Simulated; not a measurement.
# 2H-TiBr2 monolayer in a perpendicular field, part 2 of 4

Aim: how the 2H-TiBr2 monolayer screens a field along its normal, and what the field does to its bands. A positive field points along +c.

Plane-wave DFT, PBE-D4, built-in PAW (the session's first sound run).

So far. Step 2 (Relaxation): The lattice constant a goes from 3.614 to 3.434 Å.

### 3. Atoms held, field 0

A sawtooth potential applies the field, turning back in the middle of the vacuum. With the dipole correction the typed value is the field outside the slab. The induced dipole is small, so the SCF threshold is tight.

The cell differs from the one that the last finished run ended in (c 30.903 → 21.378 Å).

The input, input.yaml:

```yaml
crystal:
  lattice:
    - [3.4344772984, 0.0, 0.0]
    - [-1.7172386492, 2.9743445892, 0.0]
    - [0.0, 0.0, 21.3784787909]
  atoms:
    - { symbol: Br, position: [0.3333333333, 0.6666666667, 0.4209841162] }
    - { symbol: Ti, position: [0.0, 0.0, 0.5] }
    - { symbol: Br, position: [0.3333333333, 0.6666666667, 0.5790158838] }
kpoints:
  mp_grid: { grid: [18, 18, 1] }
  band_path:
    path: [[0, 0, 0], [0.5, 0, 0], [0.33333333, 0.33333333, 0], [0, 0, 0]]
    npoints: 16
hamiltonian:
  xc: pbe
  dispersion: d4
scf:
  occupations: { method: fermi_dirac, width: 0.02585 }
  convergence: { dr2_threshold: 1.0e-10 }
efield:
  axis: 3
  dipole_correction: true
  ramp_position: 0.97
  ramp_width: 0.06
  amplitude: 0
output:
  dos: { projected: true, e_range: [-6, 5] }
  bader: true
  write_potential: true
  write_density: true
  volumetric_format: npy
  elf: true
```

Command:

```
$ dft run input.yaml --threads 4 --pin off --max-ram 6144MiB --backend cpu --events-out ev --progress --plain --runs-dir out
```

Numbers of over 12 decimals in the logs are rounded to 6 here.

Output:

```text
[...]
Crystal: 3 atoms, lattice volume = 218.388 Å³
Basis set: ecut = 420 eV, 4247 PW (Γ)
Bands: 17, of which v1, the nominal top of the filled ones, is band 13 counted from 1 (12 counted from 0)
Symmetry: 6 space group operations
k-points: 37 of 324 (time reversal used)
[...]
SCF iter   1: F=—  HF=-8070.059026 eV  |F-HF|=—  |Δ(HF+E_count)|=         —  Δρ=2.85e-3  dr2=9.06e-3  ethr=1.77e-3  p=0.000 e·Å  D=2.54e-14 V/Å  ΔV_dip=-0.00 eV  dr2_dipole=1.43e-9  V_vac-E_F(+/−)=3.43/3.43 eV  ⟨swp⟩=9.7  Hψ=4527  notcnv=0
efield: sawtooth ramp at fractional position 0.9700 (set: `efield.ramp_position`, or a place that a band, a saddle search or an elastic batch's reference lends), width 0.0600; the density the first Hamiltonian is built on has a dipole p = 0.000 e·Å; the dipole correction subtracts the counter field D = 2.54e-14 V/Å, which shifts the + side's vacuum level by -0.00 eV against the − side's; the planar-averaged density in the ramp window peaks in size at 2.0e-5 e/Å³
[...]
SCF iter   2: F=—  HF=-8070.060623 eV  |F-HF|=—  |Δ(HF+E_count)|=   1.60e-3  Δρ=1.23e-3  dr2=1.76e-3  ethr=3.49e-5  p=-0.000 e·Å  D=-2.44e-5 V/Å  ΔV_dip=0.00 eV  dr2_dipole=3.45e-8  V_vac-E_F(+/−)=3.47/3.47 eV  ⟨swp⟩=3.6  Hψ=1753  notcnv=0
[...]
SCF iter  10: F=-8070.061966 eV  HF=-8070.061966 eV  |F-HF|=3.11e-10  |Δ(HF+E_count)|=   4.76e-9  Δρ=1.72e-7  dr2=9.37e-11  ethr=1.00e-12  p=0.000 e·Å  D=1.47e-7 V/Å  ΔV_dip=-0.00 eV  dr2_dipole=6.62e-14  V_vac-E_F(+/−)=3.48/3.48 eV  ⟨swp⟩=3.4  Hψ=2621  notcnv=0
SCF 1 converged in 10 iterations: F = -8070.061966 eV  dr2 = 9.37e-11
[...]
NSCF: frozen V_eff on 49 k-points
efield: sawtooth ramp at fractional position 0.9700 (kept from the solve that this one continues, or follows in the run), width 0.0600; the density the first Hamiltonian is built on has a dipole p = 0.000 e·Å; the dipole correction subtracts the counter field D = 1.47e-7 V/Å, which shifts the + side's vacuum level by -0.00 eV against the − side's; the planar-averaged density in the ramp window peaks in size at 1.3e-6 e/Å³
WARN: The output density's exchange-correlation potential varies sharply where the density is thin. Do not read a vacuum level from v_tot or v_xc, or from such a field of the output density. On a cell that repeats whose density bears no net charge and no dipole along the vacuum's axis use v_es (v_loc + v_h of the components); under efield.dipole_correction with no amplitude use v_es + v_field, which holds any externa [...]
SCF converged after 10 iterations
Free energy (F): -8070.061966 eV
[...]
Internal energy: -8070.061966 eV  (E = F + TS)
E sigma→0 (E₀):  -8070.061966 eV
Fermi energy:    0.440422 eV
Dipole field:    D = -0.000000 V/Å  (p = -0.000000 e·Å, saw-weighted, corrected)
Work function:   Φ+ = 3.4814 eV   Φ− = 3.4814 eV
Levels:          The Fermi level and band energies are counted from a zero that moves with the ramp; work functions are not
[...]
--- Band table (eV; the first three rows and the last of 37) ---
  k-point 0: bands = [... 9 lower, -3.3113, -2.8956, -2.8956, -0.2088, 1.0755, 1.0755, 1.2164, 1.2164]
  k-point 1: bands = [... 9 lower, -3.3180, -3.0196, -2.9444, -0.2132, 1.0343, 1.0742, 1.1933, 1.2571]
  k-point 2: bands = [... 9 lower, -3.3540, -3.3385, -3.0783, -0.2397, 0.9578, 1.0765, 1.1657, 1.3660]
  k-point 36: bands = [... 9 lower, -5.3997, -5.2698, -3.9824, 0.0666, 1.0961, 1.6019, 1.8719, 2.2789]
--- Bader charges: 3 sites ---
  site symbol  charge [e]  shift [e]
     0     Br     -0.6343     0.0000
     1     Ti      1.2686     0.0000
     2     Br     -0.6343     0.0000
  estimated error of the sums over rays = 4.3e-4 e
```

Elapsed: 12 s, on 4 threads of Arm Neoverse V1, shared host; peak memory 0.53 GiB; 45 s of CPU time.

Numbers from this step:

* dipole along the normal: -2.22e-7 e·Å
* gap along the path: 0.7996 eV
* smallest direct gap along the path: 1.029 eV
* ionisation energy, upper face: 3.855 eV
* electron affinity, upper face: 3.056 eV
* gap, the smaller of path and mesh: 0.7996 eV

Running mean over a fixed 2.5 Å (it still follows the layers) of the planar mean; the ramp of the sawtooth is left out. Electron's electrostatic potential energy less the Fermi level against z:

| z (Å) | electron's electrostatic potential energy less the Fermi level (eV) |
| --- | --- |
| 3.0 | 3.48 |
| 3.5 | 3.48 |
| 4.0 | 3.48 |
| 4.5 | 3.48 |
| 5.0 | 3.48 |
| 5.5 | 3.48 |
| 6.0 | 3.45 |
| 6.5 | 3.35 |
| 7.0 | 2.84 |
| 7.5 | 0.692 |
| 8.0 | -2.62 |
| 8.5 | -5.02 |
| 9.0 | -6.80 |
| 9.5 | -8.86 |
| 10.0 | -9.17 |
| 10.5 | -7.68 |
| 11.0 | -8.01 |
| 11.5 | -9.34 |
| 12.0 | -8.41 |
| 12.5 | -6.32 |
| 13.0 | -4.57 |
| 13.5 | -1.82 |
| 14.0 | 1.40 |
| 14.5 | 3.05 |
| 15.0 | 3.39 |
| 15.5 | 3.46 |
| 16.0 | 3.48 |
| 16.5 | 3.48 |
| 17.0 | 3.48 |
| 17.5 | 3.48 |
| 18.0 | 3.48 |

The density of states has structure finer than the step of the table below, so its rows give means over 0.25 eV, whole bins alone (the curve runs from -6 to 0.45 eV). Peaks (eV: height): -5.970: 9.66, -5.920: 8.69, -4.760: 10.1, -4.510: 6.50, -4.400: 12.0, -0.900: 5.37.

Table of density of states by energy, zero at the Fermi level of the run, which the smearing sets inside the gap; means over each step:

energy (eV), density of states (states/eV a cell) and a bar:
```
    -5.75        1.3 ######
    -5.50        1.7 ########
    -5.25        1.9 #########
    -5.00        2.4 ###########
    -4.75        4.1 ###################
    -4.50        6.5 ##############################
    -4.25        4.3 ####################
    -4.00        3.6 ################
    -3.75        2.0 #########
    -3.50        0.7 ###
    -3.25        0.1 
    -3.00        0.0 
    -2.75        0.0 
    -2.50        0.0 
    -2.25        0.0 
    -2.00        0.0 
    -1.75        0.0 
    -1.50        0.0 
    -1.25        1.1 #####
    -1.00        3.3 ###############
    -0.75        2.9 #############
    -0.50        0.7 ###
    -0.25        0.0 
     0.00        0.0
```

Projected DOS per atom over height of the atomic layer and energy from the Fermi level. Layers: Br Ti Br from below.

Values in states/eV, 22 rows by 3 columns, each cell a mean:
```
0.06 0.54 0.06
0.00 0.00 0.00
0.00 0.04 0.00
0.04 1.05 0.04
0.11 3.12 0.11
0.07 1.77 0.07
0.00 0.02 0.00
0.00 0.00 0.00
0.00 0.00 0.00
0.00 0.00 0.00
0.00 0.00 0.00
0.00 0.00 0.00
0.02 0.01 0.02
0.28 0.11 0.28
1.00 0.37 1.00
1.67 0.35 1.67
3.04 0.67 3.04
1.76 0.50 1.76
1.09 0.32 1.09
0.82 0.21 0.82
0.73 0.16 0.73
1.47 0.39 1.47
```
Columns: height of the atomic layer (Å) from 9 to 12.4; rows upwards: energy from the Fermi level (eV) from -5.96 to 0.43.

Electronic bands along the path, in eV, zero at the Fermi level of the run, which the smearing sets inside the gap:

| point | band 10 | band 11 | band 12 | band 13 | band 14 | band 15 | band 16 | band 17 |
| --- | --- | --- | --- | --- | --- | --- | --- | --- |
| Γ | -3.75 | -3.34 | -3.34 | -0.65 | 0.64 | 0.64 | 0.78 | 0.78 |
| halfway | -4.49 | -4.02 | -3.89 | -0.95 | 0.58 | 0.74 | 0.90 | 1.29 |
| M | -4.55 | -4.43 | -4.06 | -1.26 | 1.11 | 1.15 | 1.42 | 1.59 |
| halfway | -5.11 | -5.03 | -4.42 | -0.81 | 0.90 | 1.30 | 1.32 | 1.65 |
| K | -5.84 | -5.71 | -4.42 | -0.37 | 0.66 | 1.16 | 1.43 | 1.84 |
| halfway | -4.73 | -4.28 | -4.18 | -0.90 | 0.46 | 0.90 | 0.95 | 1.48 |
| Γ | -3.75 | -3.34 | -3.34 | -0.65 | 0.64 | 0.64 | 0.78 | 0.78 |

Valence density in the ca plane at fractional y = 0.667, with atoms of Br within 0.2 Å of it. It is the smooth field of the valence electrons, not physical close to the nuclei.

Ten even steps from '0' (0.0 e/Å³) to '9' (1.1 e/Å³), each cell a mean:
```
00000000000000000001111122111110000000000000
00000000000000000000111232111100000000000000
00000000000000000012221122122211000000000000
00000000000000000247763111247763100000000000
00000000000000001499995211389997200000000000
00000000000000001694287311495279300000000000
00000000000000001596596211497598300000000000
00000000000000000379984211369985100000000000
00000000000000000124432111234431000000000000
```
Columns run along c (16.0 Å, from fractional 0.09 to 0.83 of the cell), rows up along a (3.4 Å). Atoms in or near the plane, at fractional coordinates: Br at (0.42, 0.33), Br at (0.58, 0.33).

Electrostatic potential energy in the ca plane at fractional y = 0.667, with atoms of Br within 0.2 Å of it. With pseudopotentials it is smooth inside the atoms' cores, unlike the true potential.

Ten even steps from '0' (-66 eV) to '9' (4 eV), each cell a mean:
```
99999999999999999999999888899999999999999999
99999999999999999999999888899999999999999999
99999999999999999999999888999999999999999999
99999999999999999986689999987679999999999999
99999999999999999840038999851026999999999999
99999999999999999710006999830004999999999999
99999999999999999720017999840005999999999999
99999999999999999963258999974248999999999999
99999999999999999998889988998889999999999999
```
Columns run along c (16.0 Å, from fractional 0.09 to 0.83 of the cell; values clipped at the 3rd and 97th percentile), rows up along a (3.4 Å). Atoms in or near the plane, at fractional coordinates: Br at (0.42, 0.33), Br at (0.58, 0.33).

ELF in the ca plane at fractional y = 0.667, with atoms of Br within 0.2 Å of it. It is the smooth field of the valence electrons, not physical close to the nuclei.

Values, 5 rows by 16 columns, each cell a mean:
```
0.00 0.00 0.00 0.00 0.00 0.02 0.12 0.22 0.12 0.12 0.22 0.12 0.02 0.00 0.00 0.00
0.00 0.00 0.00 0.00 0.01 0.12 0.49 0.62 0.21 0.21 0.62 0.49 0.12 0.01 0.00 0.00
0.00 0.00 0.00 0.00 0.03 0.43 0.82 0.53 0.48 0.48 0.53 0.82 0.43 0.03 0.00 0.00
0.00 0.00 0.00 0.00 0.04 0.48 0.77 0.27 0.51 0.51 0.27 0.77 0.48 0.04 0.00 0.00
0.00 0.00 0.00 0.00 0.01 0.25 0.73 0.79 0.33 0.33 0.79 0.73 0.25 0.01 0.00 0.00
```
Columns run along c (16.0 Å, from fractional 0.09 to 0.83 of the cell), rows up along a (3.4 Å). Atoms in or near the plane, at fractional coordinates: Br at (0.42, 0.33), Br at (0.58, 0.33).

The gap is 0.80 eV, with the valence edge 3.86 eV and the conduction edge 3.06 eV under the upper vacuum level.

### 4. Atoms held, field 0.03 V/Å

input.yaml, as its differences from that of step 3:

```diff
@@ -25,6 +25,4 @@
   ramp_width: 0.06
-  amplitude: 0
+  amplitude: 0.03
 output:
-  dos: { projected: true, e_range: [-6, 5] }
-  bader: true
   write_potential: true
@@ -32,2 +30 @@
   volumetric_format: npy
-  elf: true
```

Output:

```text
[...]
Crystal: 3 atoms, lattice volume = 218.388 Å³
Basis set: ecut = 420 eV, 4247 PW (Γ)
Bands: 17, of which v1, the nominal top of the filled ones, is band 13 counted from 1 (12 counted from 0)
Symmetry: 6 space group operations
k-points: 37 of 324 (time reversal used)
[...]
--- Band table (eV; the first three rows and the last of 37) ---
  k-point 0: bands = [... 9 lower, -3.3114, -2.8956, -2.8956, -0.2089, 1.0754, 1.0754, 1.2163, 1.2163]
  k-point 1: bands = [... 9 lower, -3.3181, -3.0196, -2.9445, -0.2133, 1.0343, 1.0741, 1.1932, 1.2571]
  k-point 2: bands = [... 9 lower, -3.3541, -3.3386, -3.0783, -0.2397, 0.9577, 1.0765, 1.1656, 1.3660]
  k-point 36: bands = [... 9 lower, -5.3998, -5.2698, -3.9824, 0.0666, 1.0960, 1.6019, 1.8719, 2.2789]
[key lines of the parts left out:]
SCF converged after 13 iterations
Free energy (F): -8070.062098 eV
Fermi energy:    0.440351 eV
Dipole field:    D = 0.007291 V/Å  (p = 0.008799 e·Å, saw-weighted, corrected)
```

Run time: 7.5 s. Hardware: 4 threads; peak memory 0.5 GiB.

The dipole is 0.00880 e·Å, and the gap 0.800 eV.

### 5. Single point, field -0.03 V/Å

input.yaml, as its differences from that of step 4:

```diff
@@ -25,3 +25,3 @@
   ramp_width: 0.06
-  amplitude: 0.03
+  amplitude: -0.03
 output:
```

Output:

```text
[...]
Crystal: 3 atoms, lattice volume = 218.388 Å³
Basis set: ecut = 420 eV, 4247 PW (Γ)
Bands: 17, of which v1, the nominal top of the filled ones, is band 13 counted from 1 (12 counted from 0)
Symmetry: 6 space group operations
k-points: 37 of 324 (time reversal used)
[...]
--- Band table (eV; the first three rows and the last of 37) ---
  k-point 0: bands = [... 9 lower, -3.3114, -2.8956, -2.8956, -0.2089, 1.0754, 1.0754, 1.2163, 1.2163]
  k-point 1: bands = [... 9 lower, -3.3181, -3.0196, -2.9445, -0.2133, 1.0343, 1.0741, 1.1932, 1.2571]
  k-point 2: bands = [... 9 lower, -3.3541, -3.3386, -3.0783, -0.2397, 0.9577, 1.0765, 1.1656, 1.3660]
  k-point 36: bands = [... 9 lower, -5.3998, -5.2698, -3.9824, 0.0666, 1.0960, 1.6019, 1.8719, 2.2789]
[key lines of the parts left out:]
SCF converged after 13 iterations
Free energy (F): -8070.062098 eV
Fermi energy:    0.440351 eV
Dipole field:    D = -0.007291 V/Å  (p = -0.008799 e·Å, saw-weighted, corrected)
```

Elapsed: 7.4 s, on 4 threads; peak memory 0.5 GiB; 29 s of CPU time.

The dipole is -0.00880 e·Å, and the gap 0.800 eV.

### 6. Single point, field 0.15 V/Å

input.yaml, as its differences from that of step 5:

```diff
@@ -25,3 +25,3 @@
   ramp_width: 0.06
-  amplitude: -0.03
+  amplitude: 0.15
 output:
```

Output:

```text
[...]
Crystal: 3 atoms, lattice volume = 218.388 Å³
Basis set: ecut = 420 eV, 4247 PW (Γ)
Bands: 17, of which v1, the nominal top of the filled ones, is band 13 counted from 1 (12 counted from 0)
Symmetry: 6 space group operations
k-points: 37 of 324 (time reversal used)
[...]
--- Band table (eV; the first three rows and the last of 37) ---
  k-point 0: bands = [... 9 lower, -3.3136, -2.8957, -2.8957, -0.2102, 1.0742, 1.0742, 1.2154, 1.2154]
  k-point 1: bands = [... 9 lower, -3.3205, -3.0197, -2.9443, -0.2145, 1.0328, 1.0730, 1.1923, 1.2561]
  k-point 2: bands = [... 9 lower, -3.3543, -3.3415, -3.0776, -0.2409, 0.9560, 1.0753, 1.1646, 1.3650]
  k-point 36: bands = [... 9 lower, -5.4015, -5.2700, -3.9828, 0.0654, 1.0949, 1.6007, 1.8707, 2.2778]
[key lines of the parts left out:]
SCF converged after 11 iterations
Free energy (F): -8070.065267 eV
Fermi energy:    0.438926 eV
Dipole field:    D = 0.036465 V/Å  (p = 0.044009 e·Å, saw-weighted, corrected)
```

It took 7.7 s on 4 threads; peak memory 0.51 GiB.

The dipole is 0.0440 e·Å, and the gap 0.799 eV.

### 7. Single point, field 0.25 V/Å

input.yaml, as its differences from that of step 6:

```diff
@@ -25,3 +25,3 @@
   ramp_width: 0.06
-  amplitude: 0.15
+  amplitude: 0.25
 output:
```

Output:

```text
[...]
Crystal: 3 atoms, lattice volume = 218.388 Å³
Basis set: ecut = 420 eV, 4247 PW (Γ)
Bands: 17, of which v1, the nominal top of the filled ones, is band 13 counted from 1 (12 counted from 0)
Symmetry: 6 space group operations
k-points: 37 of 324 (time reversal used)
[...]
--- Band table (eV; the first three rows and the last of 37) ---
  k-point 0: bands = [... 9 lower, -3.3177, -2.8957, -2.8957, -0.2126, 1.0720, 1.0720, 1.2136, 1.2136]
  k-point 1: bands = [... 9 lower, -3.3248, -3.0199, -2.9442, -0.2169, 1.0301, 1.0708, 1.1904, 1.2542]
  k-point 2: bands = [... 9 lower, -3.3547, -3.3469, -3.0764, -0.2432, 0.9526, 1.0732, 1.1626, 1.3631]
  k-point 36: bands = [... 9 lower, -5.4047, -5.2702, -3.9836, 0.0633, 1.0929, 1.5985, 1.8685, 2.2758]
[key lines of the parts left out:]
SCF converged after 12 iterations
Free energy (F): -8070.071136 eV
Fermi energy:    0.436254 eV
Dipole field:    D = 0.060803 V/Å  (p = 0.073382 e·Å, saw-weighted, corrected)
```

The job ended after 7.4 s (4 threads; peak memory 0.5 GiB).

The dipole is 0.0734 e·Å, and the gap 0.798 eV.

### 8. Single point, field -0.25 V/Å

input.yaml, as its differences from that of step 7:

```diff
@@ -25,4 +25,6 @@
   ramp_width: 0.06
-  amplitude: 0.25
+  amplitude: -0.25
 output:
+  dos: { projected: true, e_range: [-6, 5] }
+  bader: true
   write_potential: true
@@ -30 +32,2 @@
   volumetric_format: npy
+  elf: true
```

Output:

```text
[...]
Crystal: 3 atoms, lattice volume = 218.388 Å³
Basis set: ecut = 420 eV, 4247 PW (Γ)
Bands: 17, of which v1, the nominal top of the filled ones, is band 13 counted from 1 (12 counted from 0)
Symmetry: 6 space group operations
k-points: 37 of 324 (time reversal used)
[...]
k-point 2: bands = [... 9 lower, -3.3547, -3.3469, -3.0764, -0.2432, 0.9526, 1.0732, 1.1626, 1.3631]
  k-point 36: bands = [... 9 lower, -5.4047, -5.2702, -3.9836, 0.0633, 1.0929, 1.5985, 1.8685, 2.2758]
--- Bader charges: 3 sites ---
  site symbol  charge [e]  shift [e]
     0     Br     -0.6241     0.0000
     1     Ti      1.2685     0.0000
     2     Br     -0.6444     0.0000
  estimated error of the sums over rays = 5.2e-4 e
[key lines of the parts left out:]
SCF converged after 12 iterations
Free energy (F): -8070.071136 eV
Fermi energy:    0.436254 eV
Dipole field:    D = -0.060803 V/Å  (p = -0.073382 e·Å, saw-weighted, corrected)
```

The job ended after 12 s (4 threads; peak memory 0.51 GiB; 46 s of CPU time).

The dipole is -0.0734 e·Å, and the gap 0.798 eV.

(Continued in part 3 of 4.)

[Logs are printed without paths, hosts, clocks, repeated set-up lines and the standing remarks that a program may print on its own settings, such as how far it seeks lower states.]

[Hosts, paths, dates, database ids (printed as entryN), source tags and the programs' standing remarks are cut or masked in the printed files.]

[Maps of the electrostatic potential energy from the program leave out the sawtooth potential of an applied field or a dipole correction, so their vacuum need not be flat; planar profiles and work functions include it.]

[The density of states shown here was stored with 400 of the rows of the run's finer table, so its peaks can read low, often by over a quarter, or be missed, and its means over a window can be off by a tenth or more.]
